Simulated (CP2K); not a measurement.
# NEXAFS of 2-cyanopyrrole from linear-response TDDFT

Where do the core excitations of 2-cyanopyrrole lie (C K edge), and which settings decide that?

Calculated with CP2K 2026.2; linear-response TDDFT with core-valence separation, all-electron GAPW.

## (1) Set-up

Bond lengths: N1–C2 1.160 Å, C2–C3 1.421 Å, C3–C4 1.379 Å, C4–C5 1.417 Å, C5–C6 1.377 Å, C3–N7 1.372 Å, C6–N7 1.372 Å, C4–H8 1.083 Å, C5–H9 1.083 Å, C6–H10 1.082 Å, N7–H11 1.013 Å. Angles: N1–C2–C3 178.6°, C2–C3–C4 128.4°, C2–C3–N7 123.8°, C4–C3–N7 107.8°, C3–C4–C5 107.4°, C3–C4–H8 126.0°, C5–C4–H8 126.6°, C4–C5–C6 107.3°, C4–C5–H9 126.9°, C6–C5–H9 125.8°, C5–C6–N7 108.0°, C5–C6–H10 131.2°, N7–C6–H10 120.8°, C3–N7–C6 109.5°.

## (2) Relaxing the start structure

The start structure is a rough guess, built from the bonding pattern.

Contents of run.inp:

```
&GLOBAL
  PROJECT mol
  RUN_TYPE GEO_OPT
  PRINT_LEVEL LOW
  PREFERRED_DIAG_LIBRARY SCALAPACK
&END GLOBAL
&MOTION
  &GEO_OPT
    OPTIMIZER BFGS
    MAX_ITER 60
    MAX_FORCE 6.0E-4
    MAX_DR 6.0E-3
    RMS_DR 3.0E-3
  &END GEO_OPT
&END MOTION
&FORCE_EVAL
  &DFT
    BASIS_SET_FILE_NAME BASIS_MOLOPT_UZH
    POTENTIAL_FILE_NAME POTENTIAL_UZH
    CHARGE 0
    &MGRID
      CUTOFF 320
      REL_CUTOFF 40
    &END MGRID
    &SCF
      EPS_SCF 1.0E-6
      MAX_SCF 60
    &END SCF
    &XC
      &XC_FUNCTIONAL PBE
      &END XC_FUNCTIONAL
    &END XC
  &END DFT
  &SUBSYS
    &CELL
      ABC 13 13 13
      PERIODIC XYZ
    &END CELL
    &TOPOLOGY
      &CENTER_COORDINATES
      &END CENTER_COORDINATES
    &END TOPOLOGY
    &COORD
      N     3.335800   -0.451800    0.326600
      C     2.198300   -0.256900    0.212600
      C     0.798300   -0.053000    0.074600
      C     0.115600    1.137600   -0.064400
      C    -1.263300    0.826400   -0.166700
      C    -1.381800   -0.543400   -0.087300
      N    -0.123300   -1.069100    0.059200
      H     0.558500    2.125900   -0.089900
      H    -2.080800    1.526800   -0.285500
      H    -2.250800   -1.187800   -0.122400
      H     0.093500   -2.054600    0.143300
    &END COORD
    &KIND N
      BASIS_SET TZV2P-MOLOPT-PBE-GTH-q5
      POTENTIAL GTH-PBE-q5
    &END KIND
    &KIND C
      BASIS_SET TZV2P-MOLOPT-PBE-GTH-q4
      POTENTIAL GTH-PBE-q4
    &END KIND
    &KIND H
      BASIS_SET TZV2P-MOLOPT-PBE-GTH-q1
      POTENTIAL GTH-PBE-q1
    &END KIND
  &END SUBSYS
&END FORCE_EVAL
```

Started as:

```sh
> OMP_NUM_THREADS=2 cp2k.psmp -i run.inp -o run.out
```

Numbers of over 12 decimals in the logs are rounded to 6 here.

What it wrote:

```text
 [... set-up and first SCF ...]
    19 DIIS/Diag.  0.66E-06    1.5     0.00000064       -50.6719836332 -2.97E-12
  *** SCF run converged in    19 steps ***
  Electronic density on regular grids:        -34.0000000001       -0.0000000001
  Core density on regular grids:               33.9999999977       -0.0000000023
  Total charge density on r-space grids:       -0.0000000025
  Total charge density g-space grids:          -0.0000000025
  Overlap energy of the core charge distribution:               8.6538e-06
[...]
Total charge density on r-space grids:       -0.0000000019
  Total charge density g-space grids:          -0.0000000019
  Overlap energy of the core charge distribution:               7.20265e-06
  Self energy of the core charge distribution:               -121.978819
  Core Hamiltonian energy:                                     37.290755
  Hartree energy:                                              49.110611
  Exchange-correlation energy:                                -15.095789
  Total energy:                                               -50.673236
 ENERGY| Total FORCE_EVAL ( QS ) energy [hartree]            -50.673236
```

Run time: 4.3 min. Hardware: 2 threads of Arm Neoverse V1, shared host; peak memory 1.2 GiB; 7.3 min of CPU time.

The optimisation converged. Bond lengths (Å): N1–C2 1.169, C2–C3 1.409, C3–C4 1.396, C3–N7 1.388, C4–C5 1.414, C5–C6 1.389, C6–N7 1.370, N–H 1.013, C–H 1.084.

## (3) C K edge, PBEh(45%), aug-cc-pVDZ

One atom of each bonding pattern is excited: C2 (bonded to C and N), C3 (bonded to 2 C and N), C4 (bonded to 2 C and H), C5 (bonded to 2 C and H) and C6 (bonded to C, N and H).

Contents of run.inp:

```
&GLOBAL
  PROJECT mol
  RUN_TYPE ENERGY
  PRINT_LEVEL LOW
  PREFERRED_DIAG_LIBRARY SCALAPACK
&END GLOBAL
&FORCE_EVAL
  &DFT
    BASIS_SET_FILE_NAME EMSL_BASIS_SETS
    POTENTIAL_FILE_NAME POTENTIAL
    AUTO_BASIS RI_XAS MEDIUM
    CHARGE 0
    &MGRID
      CUTOFF 300
      REL_CUTOFF 50
      NGRIDS 5
    &END MGRID
    &QS
      METHOD GAPW
    &END QS
    &POISSON
      PERIODIC NONE
      PSOLVER WAVELET
    &END POISSON
    &SCF
      SCF_GUESS ATOMIC
      EPS_SCF 1.0E-07
      MAX_SCF 60
    &END SCF
    &XC
      &XC_FUNCTIONAL
        &HYB_GGA_XC_PBEH
          _BETA 0.45
        &END HYB_GGA_XC_PBEH
      &END XC_FUNCTIONAL
      &HF
        FRACTION 0.45
        &MEMORY
          MAX_MEMORY 4800
        &END MEMORY
      &END HF
    &END XC
    &XAS_TDP
      &DONOR_STATES
        DEFINE_EXCITED BY_INDEX
        ATOM_LIST 2 3 4 5 6
        STATE_TYPES 1s 1s 1s 1s 1s
        N_SEARCH 7
        LOCALIZE
      &END DONOR_STATES
      TAMM_DANCOFF T
      N_EXCITED 30
      GRID C 150 200
      &KERNEL
        RI_REGION 3
        &XC_FUNCTIONAL
          &HYB_GGA_XC_PBEH
            _BETA 0.45
          &END HYB_GGA_XC_PBEH
        &END XC_FUNCTIONAL
        &EXACT_EXCHANGE
          FRACTION 0.45
        &END EXACT_EXCHANGE
      &END KERNEL
    &END XAS_TDP
    &LOCALIZE
    &END LOCALIZE
  &END DFT
  &SUBSYS
    &CELL
      ABC 14 14 14
      PERIODIC NONE
    &END CELL
    &TOPOLOGY
      &CENTER_COORDINATES
      &END CENTER_COORDINATES
    &END TOPOLOGY
    &COORD
      N     3.341789   -0.448412    0.312332
      C     2.194815   -0.252581    0.196070
      C     0.810377   -0.026118    0.060290
      C     0.088908    1.162860   -0.057582
      C    -1.279932    0.817901   -0.146480
      C    -1.371312   -0.566615   -0.083077
      N    -0.103625   -1.070228    0.041398
      H     0.525243    2.154823   -0.075677
      H    -2.116016    1.500957   -0.245548
      H    -2.233481   -1.222413   -0.116670
      H     0.143235   -2.050174    0.114943
    &END COORD
    &KIND N
      BASIS_SET aug-cc-pVDZ
      POTENTIAL ALL
    &END KIND
    &KIND C
      BASIS_SET aug-cc-pVDZ
      POTENTIAL ALL
    &END KIND
    &KIND H
      BASIS_SET aug-cc-pVDZ
      POTENTIAL ALL
    &END KIND
  &END SUBSYS
&END FORCE_EVAL
```

What it wrote:

```text
[banner, memory and clock lines left out]
 [... set-up lines ...]
 [... banner ...]
 TOTAL NUMBERS AND MAXIMUM NUMBERS
  Total number of            - Atomic kinds:                                   3
                             - Atoms:                                         11
                             - Shell sets:                                    76
                             - Shells:                                        83
                             - Primitive Cartesian functions:                147
                             - Cartesian basis functions:                    211
                             - Spherical basis functions:                    197
  Maximum angular momentum of the orbital basis functions:                     2
 SCF PARAMETERS         Density guess:                                    ATOMIC
                        max_scf:                                              60
                        max_scf_history:                                       0
                        max_diis:                                              4
                        eps_scf:                                        1.00E-07
                        eps_scf_history:                                0.00E+00
                        eps_diis:                                       1.00E-01
                        eps_eigval:                                     1.00E-05
                        level_shift [a.u.]:                             0.000000
                        Mixing method:                           DIRECT_P_MIXING
                        No outer SCF
 Extrapolation method: initial_guess
 Number of electrons:                                                         48
 Number of occupied orbitals:                                                 24
 Number of molecular orbitals:                                                24
 Number of orbital functions:                                                197
 Number of independent orbital functions:                                    197
 SCF WAVEFUNCTION OPTIMIZATION
  Step     Update method      Time    Convergence         Total energy    Change
     1 P_Mix/Diag. 0.40E+00   18.8     2.94022421      -304.2914371201 -3.04E+02
     2 P_Mix/Diag. 0.40E+00    4.0     1.98340913      -303.1712770975  1.12E+00
     3 P_Mix/Diag. 0.40E+00    4.1     0.98383590      -302.6559299517  5.15E-01
     4 P_Mix/Diag. 0.40E+00    4.2     0.57993558      -302.4059383299  2.50E-01
     5 P_Mix/Diag. 0.40E+00    4.2     0.31499724      -302.2779288404  1.28E-01
     6 P_Mix/Diag. 0.40E+00    4.1     0.17470687      -302.2092792884  6.86E-02
     7 P_Mix/Diag. 0.40E+00    4.2     0.09431705      -302.1711236348  3.82E-02
     8 DIIS/Diag.  0.29E-02    4.2     0.06482520      -302.1493640305  2.18E-02
     9 DIIS/Diag.  0.45E-03    4.2     0.00105514      -302.1184445171  3.09E-02
    10 DIIS/Diag.  0.30E-03    4.2     0.00189320      -302.1184448256 -3.08E-07
    11 DIIS/Diag.  0.29E-03    4.3     0.00047990      -302.1184449315 -1.06E-07
    12 DIIS/Diag.  0.15E-03    4.2     0.00021722      -302.1184449803 -4.88E-08
    13 DIIS/Diag.  0.38E-04    4.1     0.00001711      -302.1184449863 -6.06E-09
    14 DIIS/Diag.  0.51E-05    4.2     0.00000413      -302.1184449868 -4.52E-10
    15 DIIS/Diag.  0.32E-05    4.2     0.00000243      -302.1184449868 -2.59E-11
    16 DIIS/Diag.  0.13E-05    4.2     0.00000105      -302.1184449868 -1.21E-11
    17 DIIS/Diag.  0.14E-05    4.2     0.00000191      -302.1184449868 -7.96E-13
    18 DIIS/Diag.  0.73E-06    4.2     0.00000061      -302.1184449868 -6.82E-13
    19 DIIS/Diag.  0.23E-06    4.2     0.00000019      -302.1184449868  3.41E-13
    20 DIIS/Diag.  0.58E-07    4.1     0.00000002      -302.1184449868 -1.71E-13
  *** SCF run converged in    20 steps ***
  Electronic density on regular grids:        -34.9527573615       13.0472426385
  Core density on regular grids:               48.0000000000       -0.0000000000
  Hard and soft densities (Lebedev):         -250.8525440001     -237.8053009805
  Total Rho_soft + Rho1_hard - Rho1_soft      -48.0000003811
  Total charge density (r-space):              -0.0000003811
  Total Rho_soft + Rho0_soft (g-space):        -0.0000004423
  Overlap energy of the core charge distribution:               2.84013e-05
  Self energy of the core charge distribution:               -246.804782
  Core Hamiltonian energy:                                    -49.791367
  Hartree energy:                                              94.882728
  Exchange-correlation energy:                                 -9.277482
  Hartree-Fock Exchange energy:                               -18.208698
  GAPW| Exc from hard and soft atomic rho1:                   -14.530991
  GAPW| local Eh = 1 center integrals:                        -58.387880
  Total energy:                                              -302.118445
  !===========================================================================!
  !                              XAS TDP                                      !
  !    Starting TDDFPT driven X-rays absorption spectroscopy calculations     !
  !===========================================================================!
  # Create and initialize the XAS_TDP environment
 LOCALIZE| The spread relative to a set of orbitals is computed
[...]
[... set-up lines ...]
  XAS_TDP| Exact Exchange Kernel: Yes
  EXACT_EXCHANGE| Scale: 0.450
  EXACT_EXCHANGE| Potential : Coulomb
  EXACT_EXCHANGE| EPS_SCREENING: 1.0E-08
  XAS_TDP| Overlap matrix occupation:  1.00
  # Localizing core orbitals for better identification
    Spread Functional     sum_in -w_i ln(|z_in|^2)    sum_in w_i(1-|z_in|^2)
                          sum_in w_i(1-|z_in|^2)/n
    Initial Spread (Berry) :                 0.6545455301        0.6539546143
                                             0.0934220878
    Localization by iterative Jacobi rotation
    Localization  for spin   1 converged in      2 iterations
    Spread Functional     sum_in -w_i ln(|z_in|^2)    sum_in w_i(1-|z_in|^2)
                          sum_in w_i(1-|z_in|^2)/n
    Total Spread (Berry) :                   0.6341034604        0.6335535770
                                             0.0905076539
  # Diagonalize localized MOs wrt the KS matrix in the subspace of each excited
    atom for better donor state identification.
  # Assign the relevant subset of the    7  lowest energy MOs to excited atoms
                    Associated    Associated        Distance to   MO spread (Ang^2)
  Spin  MO index    atom index     atom kind    MO center (Ang)   -w_i ln(|z_ij|^2)
     1         3             3             C          8.989E-05           2.757E-02
     1         4             6             C          1.063E-04           2.757E-02
     1         5             2             C          2.352E-06           2.759E-02
     1         6             4             C          3.131E-05           2.757E-02
     1         7             5             C          2.324E-05           2.757E-02
  # Integrating the xc kernel on the atomic grids ...
      Excited atom, natoms in RI_REGION:
                 2                    7
                 3                    9
                 4                    8
                 5                    8
                 6                    8
  # Computing the RI 3-center Coulomb integrals ...
  # Computing the RI 3-center Exchange integrals for batch    1(/   3) of 2 atoms of kind: C
  # Start of calculations for donor state of type 1s for atom   4 of kind C
    The following localized MO(s) have been associated with the donor state(s)
    based on the overlap with the components of a minimal STO basis:
                                             Spin   MO index     overlap(sum)
                                                1          6          0.97847
    The next best overlap for spin 1 is 0.00000 for MO with index    1
    Mulliken population analysis retricted to the associated MO(s) yields:
                                                  Spin  MO index     charge
                                                     1         6      0.977
    Calculations done:
    First singlet XAS excitation energy (eV):                281.626385
  # Start of calculations for donor state of type 1s for atom   5 of kind C
    The following localized MO(s) have been associated with the donor state(s)
    based on the overlap with the components of a minimal STO basis:
                                             Spin   MO index     overlap(sum)
                                                1          7          0.98054
    The next best overlap for spin 1 is 0.00000 for MO with index    1
    Mulliken population analysis retricted to the associated MO(s) yields:
                                                  Spin  MO index     charge
                                                     1         7      0.979
    Calculations done:
    First singlet XAS excitation energy (eV):                282.338988
  # Computing the RI 3-center Exchange integrals for batch    2(/   3) of 1 atoms of kind: C
  # Start of calculations for donor state of type 1s for atom   6 of kind C
    The following localized MO(s) have been associated with the donor state(s)
    based on the overlap with the components of a minimal STO basis:
                                             Spin   MO index     overlap(sum)
                                                1          4          0.98649
    The next best overlap for spin 1 is 0.00000 for MO with index    1
    Mulliken population analysis retricted to the associated MO(s) yields:
                                                  Spin  MO index     charge
                                                     1         4      0.986
    Calculations done:
    First singlet XAS excitation energy (eV):                282.367829
  # Computing the RI 3-center Exchange integrals for batch    3(/   3) of 2 atoms of kind: C
  # Start of calculations for donor state of type 1s for atom   2 of kind C
    The following localized MO(s) have been associated with the donor state(s)
    based on the overlap with the components of a minimal STO basis:
                                             Spin   MO index     overlap(sum)
                                                1          5          0.99853
    The next best overlap for spin 1 is 0.00000 for MO with index    1
    Mulliken population analysis retricted to the associated MO(s) yields:
                                                  Spin  MO index     charge
                                                     1         5      0.999
    Calculations done:
    First singlet XAS excitation energy (eV):                282.295515
  # Start of calculations for donor state of type 1s for atom   3 of kind C
    The following localized MO(s) have been associated with the donor state(s)
    based on the overlap with the components of a minimal STO basis:
                                             Spin   MO index     overlap(sum)
                                                1          3          0.98647
    The next best overlap for spin 1 is 0.00000 for MO with index    1
    Mulliken population analysis retricted to the associated MO(s) yields:
                                                  Spin  MO index     charge
                                                     1         3      0.986
    Calculations done:
    First singlet XAS excitation energy (eV):                283.006582
  !===========================================================================!
  !     End of TDDFPT driven X-rays absorption spectroscopy calculations      !
  !===========================================================================!
 ENERGY| Total FORCE_EVAL ( QS ) energy [hartree]           -302.118445
```

Wall time 2.1 min (2 threads); peak memory 2.4 GiB; 3.7 min of CPU time.

197 basis functions. The leading line of an atom is its first one with 35 % of the strongest within 2.5 eV of its lowest line over the strength cut. The first lines with a strength over 0.0015, states within 0.01 eV together:

| atom | energy (eV) | states | strength, one atom |
| --- | --- | --- | --- |
| C2 (bonded to C and N) | 282.30 | 2 | 0.0930 |
|  | 286.39 | 1 | 0.0191 |
|  | 287.33 | 1 | 0.0054 |
|  | 287.35 | 1 | 0.0052 |
|  | 288.07 | 1 | 0.0015 |
|  | 288.91 | 1 | 0.0016 |
|  | 289.29 | 1 | 0.0029 |
| C3 (bonded to 2 C and N) | 283.01 | 1 | 0.0350 |
|  | 285.23 | 1 | 0.0080 |
|  | 286.02 | 1 | 0.0028 |
|  | 287.02 | 1 | 0.0188 |
|  | 287.06 | 1 | 0.0023 |
|  | 287.47 | 1 | 0.0026 |
|  | 287.69 | 1 | 0.0023 |
| C4 (bonded to 2 C and H) | 281.63 | 1 | 0.0482 |
|  | 284.59 | 1 | 0.0055 |
|  | 284.65 | 1 | 0.0082 |
|  | 285.13 | 1 | 0.0033 |
|  | 285.42 | 1 | 0.0063 |
|  | 286.04 | 1 | 0.0028 |
|  | 286.13 | 1 | 0.0017 |
| C5 (bonded to 2 C and H) | 282.34 | 1 | 0.0497 |
|  | 283.19 | 1 | 0.0043 |
|  | 284.27 | 1 | 0.0083 |
|  | 284.98 | 1 | 0.0030 |
|  | 285.53 | 1 | 0.0026 |
|  | 285.81 | 2 | 0.0050 |
|  | 286.12 | 1 | 0.0016 |
| C6 (bonded to C, N and H) | 282.37 | 1 | 0.0521 |
|  | 285.05 | 1 | 0.0121 |
|  | 285.62 | 1 | 0.0041 |
|  | 285.99 | 1 | 0.0042 |
|  | 286.82 | 1 | 0.0035 |
|  | 286.85 | 1 | 0.0039 |
|  | 286.98 | 1 | 0.0022 |

On this uncorrected scale the thresholds (GW2X ionisation energy less its shift, from the run below) lie at C2 287.3, C3 287.9, C4 286.6, C5 286.3 and C6 287.5 eV; lines above them are discretised continuum.

Broadened with Gaussians of full width 0.5 eV, alike atoms added (oscillator strength per eV; rows of zeros left out):

| E (eV) | sum | C2 | C3 | C4 |
| --- | --- | --- | --- | --- |
| 281.00 | 0.001 | 0.000 | 0.000 | 0.001 |
| 281.25 | 0.019 | 0.000 | 0.000 | 0.019 |
| 281.50 | 0.076 | 0.000 | 0.000 | 0.076 |
| 281.75 | 0.086 | 0.006 | 0.000 | 0.076 |
| 282.00 | 0.133 | 0.065 | 0.000 | 0.019 |
| 282.25 | 0.339 | 0.169 | 0.000 | 0.001 |
| 282.50 | 0.266 | 0.111 | 0.004 | 0.000 |
| 282.75 | 0.086 | 0.019 | 0.032 | 0.000 |
| 283.00 | 0.073 | 0.001 | 0.065 | 0.000 |
| 283.25 | 0.042 | 0.000 | 0.034 | 0.000 |
| 283.50 | 0.007 | 0.000 | 0.005 | 0.000 |
| 283.75 | 0.001 | 0.000 | 0.000 | 0.000 |
| 284.00 | 0.007 | 0.000 | 0.000 | 0.000 |
| 284.25 | 0.021 | 0.000 | 0.000 | 0.005 |
| 284.50 | 0.031 | 0.000 | 0.000 | 0.021 |
| 284.75 | 0.037 | 0.000 | 0.001 | 0.023 |
| 285.00 | 0.049 | 0.000 | 0.008 | 0.013 |
| 285.25 | 0.051 | 0.001 | 0.015 | 0.014 |
| 285.50 | 0.039 | 0.001 | 0.007 | 0.013 |
| 285.75 | 0.035 | 0.001 | 0.003 | 0.007 |
| 286.00 | 0.042 | 0.008 | 0.005 | 0.010 |
| 286.25 | 0.054 | 0.031 | 0.003 | 0.009 |
| 286.50 | 0.049 | 0.033 | 0.003 | 0.004 |
| 286.75 | 0.052 | 0.010 | 0.019 | 0.001 |
| 287.00 | 0.087 | 0.008 | 0.041 | 0.003 |
| 287.25 | 0.084 | 0.021 | 0.027 | 0.013 |
| 287.50 | 0.065 | 0.016 | 0.012 | 0.024 |
| 287.75 | 0.062 | 0.004 | 0.012 | 0.025 |
| 288.00 | 0.073 | 0.003 | 0.015 | 0.025 |
| 288.25 | 0.072 | 0.004 | 0.011 | 0.022 |
| 288.50 | 0.077 | 0.004 | 0.014 | 0.016 |
| 288.75 | 0.097 | 0.005 | 0.025 | 0.022 |
| 289.00 | 0.087 | 0.007 | 0.025 | 0.017 |
| 289.25 | 0.075 | 0.008 | 0.025 | 0.006 |
| 289.50 | 0.068 | 0.007 | 0.030 | 0.005 |
| 289.75 | 0.068 | 0.006 | 0.040 | 0.005 |
| 290.00 | 0.068 | 0.004 | 0.043 | 0.007 |

(Continued in part 2 of 3.)

[Banner, clock and machine lines of the logs are left out without a mark of their own.]

[Logs are printed without paths, hosts, clocks, repeated set-up lines and the standing remarks that a program may print on its own settings, such as how far it seeks lower states.]

[Hosts, paths, dates, database ids (printed as entryN), source tags and the programs' standing remarks are cut or masked in the printed files.]
